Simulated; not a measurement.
# How HfN (Fm-3m) expands on warming

Wanted: α(T), C_P(T) and B(T) of HfN in the quasi-harmonic approximation.

Main program and level: unnamed code; DFT LDA, scalar-relativistic, plane waves, PAW; PAW set soft_1.

The database entry behind the starting cell differs from later determinations by our own check (about 0.3 % short), so it need not match the best structure at ambient conditions.

**1. The starting structure**

Symmetry: Fm-3m, No. 225, cubic system. The conventional cell has a = 4.512 Å, b = 4.512 Å, c = 4.512 Å, α = 90.00°, β = 90.00°, γ = 90.00°. Hf has 6 N at 2.26 Å nearest. N has 6 Hf at 2.26 Å nearest. Farther neighbours and most contacts between anions are not listed.

**2. Probe on a coarse mesh**

A cheap single point shows whether the cell is a metal or an insulator and how far it is from rest; that sets the k-mesh and the occupations of what follows.

input.yaml

```yaml
crystal:
  lattice:
    - [0.0, 2.256, 2.256]
    - [2.256, 0.0, 2.256]
    - [2.256, 2.256, 0.0]
  atoms:
    - { symbol: Hf, position: [0.0, 0.0, 0.0] }
    - { symbol: "N", position: [0.5, 0.5, 0.5] }
kpoints:
  mp_grid: { grid: [8, 8, 8] }
hamiltonian:
  xc: lda
  pseudopotentials: { kind: paw, paw: { folder: soft_1 }, xc_functional: pbe }
scf:
  occupations: { method: gaussian, width: 0.1 }
  lower_state_search: "off"
output:
  forces: true
  stress: true
  eigenvalues: true
```

Launch:

```console
dft run input.yaml --threads 8 --pin off --max-ram 16384MiB --backend cpu --events-out ev --progress --plain --runs-dir out
```

Numbers of over 12 decimals in the logs are rounded to 6 here.

Log:

```text
Engine: dft, aarch64-unknown-linux-gnu
Pseudopotentials: kind: paw
Pseudopotential: Hf, paw, valence charge 26, recommended cutoff 420 eV (normal), soft_1/Hf.paw
Pseudopotential: N, paw, valence charge 5, recommended cutoff 420 eV (normal), soft_1/N.paw
Functional definition: SPW92
  exchange = slater_x
  correlation = pw_c
Crystal: 2 atoms, lattice volume = 22.964 Å³
Basis set: ecut = 420 eV, 459 PW (Γ)
Bands: 20, of which v1, the nominal top of the filled ones, is band 16 counted from 1 (15 counted from 0)
Symmetry: 48 space group operations
Space group: Fm-3m (ITA 225), of the structure as read, at distance tolerance 2.8e-5 Å
k-points: 29 of 512
Non-local potential: Hf, projectors of the file, l = 0: 3, l = 1: 2, l = 2: 2, l = 3: 3
Non-local potential: N, projectors of the file, l = 0: 2, l = 1: 2, l = 2: 1
PAW form: soft (Blöchl's): semilocal exchange-correlation on the pseudo side does not see the compensation charge
PAW frozen core: Hf, regenerated for the run's functional, and the local potential with it (the file was generated under x = pbe(κ = 0.804, μ = 0.219515), c = pbe(β = 0.066725))
PAW frozen core: N, regenerated for the run's functional, and the local potential with it (the file was generated under x = pbe(κ = 0.804, μ = 0.219515), c = pbe(β = 0.066725))
PAW one-centre angular grid: Hf, 590 points (default); XC on 64 Gauss nodes
PAW one-centre angular grid: N, 110 points (default); XC on 64 Gauss nodes
Initial density: superposition of atomic densities (chi_scale 0.1, normalization cell, long waves kept (reshape's long-wave potential 0.00 eV rms))
Initial wavefunctions: pseudopotential atomic-orbital guess
Functional: x = slater, c = lda
SCF iter   1: F=—  HF=-15855.297593 eV  |F-HF|=—  |Δ(HF+E_count)|=         —  Δρ=4.53e-2  dr2=2.71e-1  ethr=3.10e-3  ⟨swp⟩=5.0  Hψ=2536  notcnv=0
preconditioner: auto → Kerker (q_TF=auto, 2.868 Å⁻¹)  [metal: Δε(μ)=0.066 eV  Ē_g=19.097 eV  σ=0.100 eV  W_gap=0.35  n_scr=14 (ndim 8)  ℏωp=41.7 eV  f_vac=0.000  D(μ)=0.76/eV (n_scr^D=8)]
SCF iter   2: F=—  HF=-15855.259590 eV  |F-HF|=—  |Δ(HF+E_count)|=   3.80e-2  Δρ=2.74e-2  dr2=7.58e-2  ethr=8.73e-4  ⟨swp⟩=2.1  Hψ=907  notcnv=0  defer=10
SCF iter   3: F=—  HF=-15855.245842 eV  |F-HF|=—  |Δ(HF+E_count)|=   1.37e-2  Δρ=6.57e-3  dr2=8.57e-3  ethr=2.45e-4  ⟨swp⟩=1.3  Hψ=578  notcnv=0  defer=10
SCF iter   4: F=—  HF=-15855.243962 eV  |F-HF|=—  |Δ(HF+E_count)|=   1.88e-3  Δρ=1.87e-3  dr2=6.37e-4  ethr=2.76e-5  ⟨swp⟩=2.2  Hψ=993  notcnv=0  defer=10
SCF iter   5: F=—  HF=-15855.243686 eV  |F-HF|=—  |Δ(HF+E_count)|=   2.76e-4  Δρ=1.00e-3  dr2=1.25e-4  ethr=2.06e-6  ⟨swp⟩=2.4  Hψ=1159  notcnv=0  defer=11
SCF iter   6: F=—  HF=-15855.243667 eV  |F-HF|=—  |Δ(HF+E_count)|=   1.92e-5  Δρ=4.02e-4  dr2=2.18e-5  ethr=4.02e-7  ⟨swp⟩=2.3  Hψ=966  notcnv=0  defer=11
SCF iter   7: F=—  HF=-15855.243653 eV  |F-HF|=—  |Δ(HF+E_count)|=   1.45e-5  Δρ=9.04e-5  dr2=1.13e-6  ethr=7.05e-8  ⟨swp⟩=2.6  Hψ=1087  notcnv=0  defer=11
SCF iter   8: F=-15855.243653 eV  HF=-15855.243653 eV  |F-HF|=2.00e-8  |Δ(HF+E_count)|=   7.86e-8  Δρ=1.69e-5  dr2=6.08e-8  ethr=3.23e-10  ⟨swp⟩=6.9  Hψ=3433  notcnv=0
SCF 1 converged in 8 iterations: F = -15855.243653 eV  dr2 = 6.08e-8
  greatest PAW one-centre occupation: 0.998 electrons in one spin orbital (limit 2), on the Hf atom at site 0 (counted from 0), in its partial waves of l = 3
SCF converged after 8 iterations
Free energy (F): -15855.243653 eV
Harris-Foulkes:  -15855.243653 eV  (|F-HF|=2.00e-8)
Internal energy: -15855.239047 eV  (E = F + TS)
E sigma→0 (E₀):  -15855.241350 eV
Entropy (-TS):   -0.004606 eV (-2.303 meV/atom)
Fermi energy:    21.860703 eV
--- Per-component energies (eV) ---
  E_band       = 120.994390
  E_kinetic    = 539.277984
  E_local      = -5949.259486  (includes V_loc(G=0)·N_el)
  E_nonlocal   = 111.078090
  E_hartree    = 2921.109905
  E_xc         = -324.671771
  E_vxc        = -331.925991  (∫ρ·V_xc dr)
  E_paw        = -7574.621114  (= ΣΔE_a)
  E_vpaw       = -90.382133  (= ΣTr[D̂ρ^β])
  E_aug_tail   = 0.000789  (compensation charges beyond the density's cutoff)
  E_ewald      = -5580.690577
  E_core_change = 2.537132  (= ΣΔE_core)
  E_smearing   = -0.004606  (= −TS)
  E_closure    = 0.000000  (closes the sum)
  Σ components = -15855.243653   (vs F -15855.243653, Δ=0.00e0)
--- Forces (eV/Å), atoms counted from 1 ---
  atom   1  Hf    -0.00000000     0.00000000    -0.00000000
  atom   2  N      0.00000000    -0.00000000     0.00000000
  max |Σ_I F_I| component: 8.28e-30 eV/Å
--- Stress (GPa, compression-positive) ---
       -8.020948       0.000000       0.000000
        0.000000      -8.020948      -0.000000
        0.000000       0.000000      -8.020948
  P = ⅓ Tr σ = -8.0209 GPa (-80.209 kbar)
--- Band table (eV; the first three rows and the last of 29) ---
  k-point 0: bands = [... 12 lower, 19.0050, 19.0050, 19.0050, 21.4514, 21.4514, 21.4514, 23.7608, 23.7608]
  k-point 1: bands = [... 12 lower, 17.6673, 18.1736, 18.1736, 21.8106, 21.9526, 21.9526, 24.8267, 24.8882]
  k-point 2: bands = [... 12 lower, 15.5379, 16.8935, 16.8935, 22.4637, 23.1573, 23.1573, 26.6068, 27.1661]
  k-point 28: bands = [... 12 lower, 15.7552, 16.4441, 16.4441, 23.0010, 23.0010, 27.3701, 27.4462, 27.9739]
```

It took 0.38 s on 8 threads of Arm Neoverse V2, shared host; peak memory 0.29 GiB; 1.3 s of CPU time.

Reading the cycles: dr2 is the Hartree energy of the density residual (eV), the measure of convergence; HF is the Harris–Foulkes estimate of the energy, which meets the free energy F at convergence.

This run has no spin polarisation although its electron count is odd.

Numbers from this step:

```
pressure          : -8.021 GPa
volume per atom   : 11.48 Å³/atom
gap on the k-mesh : 0 eV
```

The start is under -8.0 GPa at this level and looks like a metal on this mesh.

**3. A loose first relaxation**

The start is far from rest, so a relaxation with loose thresholds first brings it near the minimum.

Changes to input.yaml since step 2:

```diff
@@ -20 +20,6 @@
   eigenvalues: true
+relax:
+  adjacent_minimum: "off"
+  f_tol: 0.05
+  max_steps: 80
+  cell: { stress_tol: 0.5 }
```

Log:

```text
[...]
Crystal: 2 atoms, lattice volume = 22.964 Å³
Basis set: ecut = 420 eV, 459 PW (Γ)
Bands: 20, of which v1, the nominal top of the filled ones, is band 16 counted from 1 (15 counted from 0)
Symmetry: 48 space group operations
[...]
k-points: 29 of 512
[...]
SCF iter   1: F=—  HF=-15855.297593 eV  |F-HF|=—  |Δ(HF+E_count)|=         —  Δρ=4.53e-2  dr2=2.71e-1  ethr=3.10e-3  ⟨swp⟩=5.0  Hψ=2536  notcnv=0
[...]
SCF iter   8: F=-15855.243653 eV  HF=-15855.243653 eV  |F-HF|=2.00e-8  |Δ(HF+E_count)|=   7.86e-8  Δρ=1.69e-5  dr2=6.08e-8  ethr=3.23e-10  ⟨swp⟩=6.9  Hψ=3433  notcnv=0
SCF 1 converged in 8 iterations: F = -15855.243653 eV  dr2 = 6.08e-8
[...]
relax step   1: F+E_penalty+E_count = -15855.24365267 eV  Δ(F+E_penalty+E_count) = +0.000e0 eV  max|allowed force component| = 8.546e-30 eV/Å  Δτ_max = 0.0000 Å  P = -8.021 GPa  Ω = 22.964 Å³  (8 SCF iters, dr2 threshold 1.00e-7 eV, accepted)
Crystal: 2 atoms, lattice volume = 21.989 Å³
Basis set: ecut = 420 eV, 411 PW (Γ)
[...]
iter 1 solved again at ethr=2.81e-5 eV; its pass at ethr=3.10e-3 eV (dr2=8.70e-3 eV) is discarded
[...]
SCF iter   7: F=-15855.257474 eV  HF=-15855.257474 eV  |F-HF|=1.39e-8  |Δ(HF+E_count)|=   9.69e-8  Δρ=7.42e-6  dr2=5.84e-9  ethr=6.45e-10  ⟨swp⟩=6.6  Hψ=2973  notcnv=0
SCF 2 converged in 7 iterations: F = -15855.257474 eV  dr2 = 5.84e-9
relax step   2: F+E_penalty+E_count = -15855.25747447 eV  Δ(F+E_penalty+E_count) = -1.382e-2 eV  max|allowed force component| = 2.025e-29 eV/Å  Δτ_max = 0.0000 Å  P = +4.845 GPa  Ω = 21.989 Å³  energy of the carried Pulay correction = +2.679e-3 eV  (7 SCF iters, dr2 threshold 2.00e-7 eV, accepted)
Crystal: 2 atoms, lattice volume = 22.346 Å³
[...]
SCF iter   6: F=-15855.261571 eV  HF=-15855.261571 eV  |F-HF|=4.38e-8  |Δ(HF+E_count)|=   3.39e-7  Δρ=1.73e-5  dr2=5.21e-8  ethr=6.45e-10  ⟨swp⟩=6.9  Hψ=3072  notcnv=0
SCF 3 converged in 6 iterations: F = -15855.261571 eV  dr2 = 5.21e-8
relax step   3: F+E_penalty+E_count = -15855.26157121 eV  Δ(F+E_penalty+E_count) = -4.097e-3 eV  max|allowed force component| = 3.813e-30 eV/Å  Δτ_max = 0.0000 Å  P = -0.209 GPa  Ω = 22.346 Å³  energy of the carried Pulay correction = +1.684e-3 eV  (6 SCF iters, dr2 threshold 2.00e-7 eV, accepted)
[...]
SCF iter   5: F=-15855.260099 eV  HF=-15855.260099 eV  |F-HF|=6.73e-11  |Δ(HF+E_count)|=   1.31e-9  Δρ=1.91e-6  dr2=6.22e-10  ethr=6.45e-12  ⟨swp⟩=6.3  Hψ=2647  notcnv=0
SCF 4 converged in 5 iterations: F = -15855.260099 eV  dr2 = 6.22e-10
relax step   4: F+E_penalty+E_count = -15855.26009900 eV  Δ(F+E_penalty+E_count) = +1.472e-3 eV  max|allowed force component| = 3.024e-30 eV/Å  Δτ_max = 0.0000 Å  P = -0.304 GPa  Ω = 22.346 Å³  stress off target by 3.04e-1 GPa  SCF on the basis re-selected at this cell (its energy is not comparable with the rows above)  (5 SCF iters)
basis re-selected at this cell: Δ(F+E_penalty+E_count) = +1.472e-3 eV, ΔP = -0.096 GPa vs the last step (what re-selecting the basis moved, of the pressure what is left beyond the Pulay correction that the steps carried, after the strain that the cell walked since its last selection, with what the two solves' SCF thresholds leave and, on support functions, any second-order correction that the steps lacked; it is no m [...]
SCF converged after 5 iterations
Free energy (F): -15855.260099 eV
[...]
Internal energy: -15855.255464 eV  (E = F + TS)
E sigma→0 (E₀):  -15855.257782 eV
Entropy (-TS):   -0.004635 eV (-2.317 meV/atom)
Fermi energy:    22.489729 eV
[...]
--- Stress (GPa, compression-positive) ---
       -0.304426      -0.000000      -0.000000
       -0.000000      -0.304426       0.000000
       -0.000000       0.000000      -0.304426
  P = ⅓ Tr σ = -0.3044 GPa (-3.044 kbar)
--- Band table (eV; the first three rows and the last of 29) ---
  k-point 0: bands = [... 12 lower, 19.6134, 19.6134, 19.6134, 22.0585, 22.0585, 22.0585, 24.4504, 24.4504]
  k-point 1: bands = [... 12 lower, 18.2550, 18.7471, 18.7471, 22.4421, 22.5772, 22.5772, 25.6221, 25.6221]
  k-point 2: bands = [... 12 lower, 16.0863, 17.4217, 17.4217, 23.1251, 23.8234, 23.8234, 27.4908, 27.9826]
  k-point 28: bands = [... 12 lower, 16.2749, 17.0303, 17.0303, 23.6640, 23.6640, 28.2076, 28.3481, 28.8565]
--- Relaxed structure (3 steps of the walk, 3 accepted, 1 SCFs on fresh bases) ---
  F+E_penalty+E_count = -15855.26009900 eV   max|allowed force component| = 3.024e-30 eV/Å   (the final SCF, on the basis selected at the relaxed cell)
  cell:  # Å, volume = 22.3459 Å³
    - [0, 2.235576, 2.235576]
    - [2.235576, 0, 2.235576]
    - [2.235576, 2.235576, 0]
  atoms:
    - { symbol: Hf, position: [0, 0, 0] }
    - { symbol: N, position: [0.5, 0.5, 0.5] }
```

Wall time 1.1 s (8 threads); peak memory 0.31 GiB.

Relaxation path:

```
step  energy less that of the first step (eV)  largest force component (eV/Å)  pressure (GPa)  volume (Å³)
   1                                   0.0000                          0.0000           -8.02        22.96
   2                                  -0.0138                          0.0000            4.84        21.99
   3                                  -0.0179                          0.0000           -0.21        22.35
  4*                                  -0.0164                          0.0000           -0.30        22.35
```

Relaxation steps marked * repeat the geometry before them on a plane-wave basis chosen anew for their cell, so energy and pressure can jump there.

The run keeps the 48 symmetry operations that it works with, so distortions that break them were not tested.

```
conventional cell, symmetrised  before  after  change
                         a (Å)   4.512  4.471  -0.9 %
                         b (Å)   4.512  4.471  -0.9 %
                         c (Å)   4.512  4.471  -0.9 %
              volume (Å³/atom)   11.48  11.17  -2.7 %
```

Final coordinates:

```xyz
2
Lattice="0.0000 2.2356 2.2356 2.2356 0.0000 2.2356 2.2356 2.2356 0.0000" Properties=species:S:1:pos:R:3 pbc="T T T"
Hf    0.0000    0.0000    0.0000
N     2.2356    2.2356    2.2356
```

This step gave:

```yaml
pressure: -0.3044 GPa
volume_per_atom: 11.17 Å³/atom
```

The relaxation ends with a pressure of -0.30 GPa.

**4. Relaxation**

Phonons are second derivatives about a minimum, so cell and atoms are relaxed first, inside the symmetry of the start.

input.yaml, the sections that differ from step 3:

```yaml
crystal:
  lattice:
    - [0.0, 2.2355764702, 2.2355764702]
    - [2.2355764702, 0.0, 2.2355764702]
    - [2.2355764702, 2.2355764702, 0.0]
  atoms:
    - { symbol: Hf, position: [0.0, 0.0, 0.0] }
    - { symbol: "N", position: [0.5, 0.5, 0.5] }
kpoints:
  mp_grid: { grid: [16, 16, 16] }
output:
  forces: true
  stress: true
  eigenvalues: true
  write_density: true
  write_potential: true
  elf: true
  volumetric_format: npy
relax:
  adjacent_minimum: "off"
  f_tol: 0.005
  max_steps: 80
  cell: { stress_tol: 0.05 }
# hamiltonian, scf: as in step 3
```

Log:

```text
[...]
Crystal: 2 atoms, lattice volume = 22.346 Å³
Basis set: ecut = 420 eV, 411 PW (Γ)
Bands: 20, of which v1, the nominal top of the filled ones, is band 16 counted from 1 (15 counted from 0)
Symmetry: 48 space group operations
[...]
k-points: 145 of 4096
[...]
SCF iter   1: F=—  HF=-15855.339973 eV  |F-HF|=—  |Δ(HF+E_count)|=         —  Δρ=4.66e-2  dr2=2.95e-1  ethr=3.10e-3  ⟨swp⟩=5.1  Hψ=12888  notcnv=0
[...]
SCF iter   8: F=-15855.278898 eV  HF=-15855.278899 eV  |F-HF|=6.74e-8  |Δ(HF+E_count)|=   5.46e-7  Δρ=2.07e-5  dr2=9.02e-8  ethr=3.23e-10  ⟨swp⟩=9.8  Hψ=23869  notcnv=0
SCF 1 converged in 8 iterations: F = -15855.278898 eV  dr2 = 9.02e-8
[...]
relax step   1: F+E_penalty+E_count = -15855.27889845 eV  Δ(F+E_penalty+E_count) = +0.000e0 eV  max|allowed force component| = 6.245e-30 eV/Å  Δτ_max = 0.0000 Å  P = -0.589 GPa  Ω = 22.346 Å³  (8 SCF iters, dr2 threshold 1.00e-7 eV, accepted)
Crystal: 2 atoms, lattice volume = 22.282 Å³
[...]
SCF iter   5: F=-15855.279146 eV  HF=-15855.279146 eV  |F-HF|=1.86e-9  |Δ(HF+E_count)|=   2.18e-7  Δρ=7.28e-6  dr2=9.48e-9  ethr=4.45e-10  ⟨swp⟩=9.6  Hψ=20356  notcnv=0
SCF 2 converged in 5 iterations: F = -15855.279146 eV  dr2 = 9.48e-9
  Residual-converged pass: ⟨swp⟩=1.0  Hψ=3482  notcnv=0  max |occ|·‖R‖ = 7.1e-9 eV (tolerance 1.0e-8 eV)  dr2=9.48e-9  dr2_onsite=1.49e-8  max |Δocc| = 7.0e-10
relax step   2: F+E_penalty+E_count = -15855.27914553 eV  Δ(F+E_penalty+E_count) = -2.471e-4 eV  max|allowed force component| = 1.946e-29 eV/Å  Δτ_max = 0.0000 Å  P = +0.286 GPa  Ω = 22.282 Å³  energy of the carried Pulay correction = +1.859e-4 eV  (5 SCF iters, dr2 threshold 2.00e-7 eV, accepted)
Crystal: 2 atoms, lattice volume = 22.303 Å³
[...]
SCF iter   2: F=-15855.279103 eV  HF=-15855.279103 eV  |F-HF|=8.48e-8  |Δ(HF+E_count)|=   1.03e-6  Δρ=3.03e-5  dr2=1.90e-7  ethr=6.45e-10  ⟨swp⟩=8.0  Hψ=21679  notcnv=0
SCF 3 converged in 2 iterations: F = -15855.279103 eV  dr2 = 1.90e-7
relax step   3: F+E_penalty+E_count = -15855.27910337 eV  Δ(F+E_penalty+E_count) = +4.216e-5 eV  max|allowed force component| = 2.472e-29 eV/Å  Δτ_max = 0.0000 Å  P = +0.000 GPa  Ω = 22.303 Å³  energy of the carried Pulay correction = +1.251e-4 eV  (2 SCF iters, dr2 threshold 2.00e-7 eV, accepted)
[...]
SCF iter   7: F=-15855.278987 eV  HF=-15855.278987 eV  |F-HF|=0.00e0  |Δ(HF+E_count)|=  3.46e-11  Δρ=1.13e-7  dr2=2.30e-12  ethr=1.00e-12  ⟨swp⟩=5.5  Hψ=15827  notcnv=0
SCF 4 converged in 7 iterations: F = -15855.278987 eV  dr2 = 2.30e-12
relax step   4: F+E_penalty+E_count = -15855.27898709 eV  Δ(F+E_penalty+E_count) = +1.163e-4 eV  max|allowed force component| = 2.708e-29 eV/Å  Δτ_max = 0.0000 Å  P = -0.009 GPa  Ω = 22.303 Å³  stress off target by 8.63e-3 GPa  SCF on the basis re-selected at this cell (its energy is not comparable with the rows above)  (7 SCF iters)
[...]
SCF converged after 7 iterations
Free energy (F): -15855.278987 eV
[...]
Internal energy: -15855.275799 eV  (E = F + TS)
E sigma→0 (E₀):  -15855.277393 eV
Entropy (-TS):   -0.003188 eV (-1.594 meV/atom)
Fermi energy:    22.541485 eV
[...]
--- Stress (GPa, compression-positive) ---
       -0.008626      -0.000000      -0.000000
       -0.000000      -0.008626       0.000000
       -0.000000       0.000000      -0.008626
  P = ⅓ Tr σ = -0.0086 GPa (-0.086 kbar)
--- Band table (eV; the first three rows and the last of 145) ---
  k-point 0: bands = [... 12 lower, 19.6464, 19.6464, 19.6464, 22.1059, 22.1059, 22.1059, 24.5041, 24.5041]
  k-point 1: bands = [... 12 lower, 19.2243, 19.3814, 19.3814, 22.2462, 22.2509, 22.2509, 24.8326, 24.8326]
  k-point 2: bands = [... 12 lower, 18.2898, 18.7801, 18.7801, 22.4891, 22.6254, 22.6254, 25.6769, 25.6769]
  k-point 144: bands = [... 12 lower, 16.3059, 17.0679, 17.0679, 23.7109, 23.7109, 28.2747, 28.4153, 28.9239]
--- Relaxed structure (3 steps of the walk, 3 accepted, 1 SCFs on fresh bases) ---
[...]
cell:  # Å, volume = 22.3027 Å³
    - [0, 2.234134, 2.234134]
    - [2.234134, 0, 2.234134]
    - [2.234134, 2.234134, 0]
  atoms:
    - { symbol: Hf, position: [0, 0, 0] }
    - { symbol: N, position: [0.500000, 0.500000, 0.500000] }
```

The job ended after 2.8 s (8 threads; peak memory 0.39 GiB).

Little changed from the start: no atom moved by 0.005 Å and no cell edge by 0.1 %.

Numbers from this step:

* pressure: -0.008626 GPa
* volume per atom: 11.15 Å³/atom

ELF in the ac plane of the conventional cell at fractional y = 0.000, with atoms of Hf and N within 0.2 Å of it. It is the smooth field of the valence electrons, not physical close to the nuclei.

Ten even steps from '_' (0.14) to '@' (0.85), each cell a mean:
```
@@@@++__++%%++--##%%::::%%@@
%%##--__==%%%%%%@@##....++%%
--::____::==++++++--____..::
::....________..________..::
%%##++..__--++**==..__--##%%
**%%##..::##@@@@%%==__++@@##
__**%%::--%%@@@@@@**..++%%--
--##%%::::%%@@@@@@++__++%%++
%%@@##....++%%%%##--__==%%%%
++++--____..::--::____::==++
..________..::::....________
**==..__--##%%%%##++..__--++
@@%%==__++@@##**%%##..::##@@
@@@@**..++%%--__**%%::--%%@@
```
Columns run along a (4.5 Å), rows up along c (4.5 Å), edges of the conventional cell, whose origin can differ from the input's. Atoms in or near the plane, at fractional coordinates: Hf at (0.00, 0.00), Hf at (0.50, 0.50), N at (0.50, 0.00), N at (0.00, 0.50).

Valence density in the ac plane of the conventional cell at fractional y = 0.000, with atoms of Hf and N within 0.2 Å of it. It is the smooth field of the valence electrons, not physical close to the nuclei.

Values in e/Å³, 14 rows by 14 columns, each cell a mean:
```
37 15  2  1  1  2  3  3  2  1  0  1  7 27
 9  4  1  0  0  1  2  2  1  1  0  1  2  7
 1  1  0  0  0  0  1  1  1  0  0  0  1  1
 1  0  0  0  0  0  1  1  0  0  0  0  0  0
 1  1  0  0  0  1  2  3  2  1  0  0  1  1
 3  2  1  0  1  4 15 20  9  2  0  1  1  2
 3  3  1  1  1  9 37 50 20  3  1  1  2  3
 3  2  1  0  1  7 27 37 15  2  1  1  2  3
 2  1  1  0  1  2  7  9  4  1  0  0  1  2
 1  1  0  0  0  1  1  1  1  0  0  0  0  1
 1  0  0  0  0  0  0  1  0  0  0  0  0  1
 3  2  1  0  0  1  1  1  1  0  0  0  1  2
20  9  2  0  1  1  2  3  2  1  0  1  4 15
50 20  3  1  1  2  3  3  3  1  1  1  9 37
```
Columns run along a (4.5 Å), rows up along c (4.5 Å), edges of the conventional cell, whose origin can differ from the input's. Atoms in or near the plane, at fractional coordinates: Hf at (0.00, 0.00), Hf at (0.50, 0.50), N at (0.50, 0.00), N at (0.00, 0.50).

Electrostatic potential energy in the ac plane of the conventional cell at fractional y = 0.000, with atoms of Hf and N within 0.2 Å of it. With pseudopotentials it is smooth inside the atoms' cores, unlike the true potential.

Ten even steps from '_' (-30 eV) to '@' (21 eV), each cell a mean:
```
++--==##@@++____::%%@@**--==
----**%%@@%%++==##@@@@##==--
++**%%@@@@@@@@@@@@@@@@@@##**
%%@@@@@@@@%%####%%@@@@@@@@@@
##@@@@@@%%**====++##@@@@@@%%
..==@@@@**----==--++%%@@##::
__..##%%++--++**====##@@==__
__::%%@@**--==++--==##@@++__
==##@@@@##==------**%%@@%%++
@@@@@@@@@@##**++**%%@@@@@@@@
##%%@@@@@@@@@@%%@@@@@@@@%%##
==++##@@@@@@%%##@@@@@@%%**==
==--++%%@@##::..==@@@@**----
**====##@@==____..##%%++--++
```
Columns run along a (4.5 Å; values clipped at the 3rd and 97th percentile), rows up along c (4.5 Å), edges of the conventional cell, whose origin can differ from the input's. Atoms in or near the plane, at fractional coordinates: Hf at (0.00, 0.00), Hf at (0.50, 0.50), N at (0.50, 0.00), N at (0.00, 0.50).

(Continued in part 2 of 3.)

[Logs are printed without paths, hosts, clocks, repeated set-up lines and the standing remarks that a program may print on its own settings, such as how far it seeks lower states.]

[Hosts, paths, dates, database ids (printed as entryN), source tags and the programs' standing remarks are cut or masked in the printed files.]

[A step with changed settings may run another functional than the one named; its input shows which.]
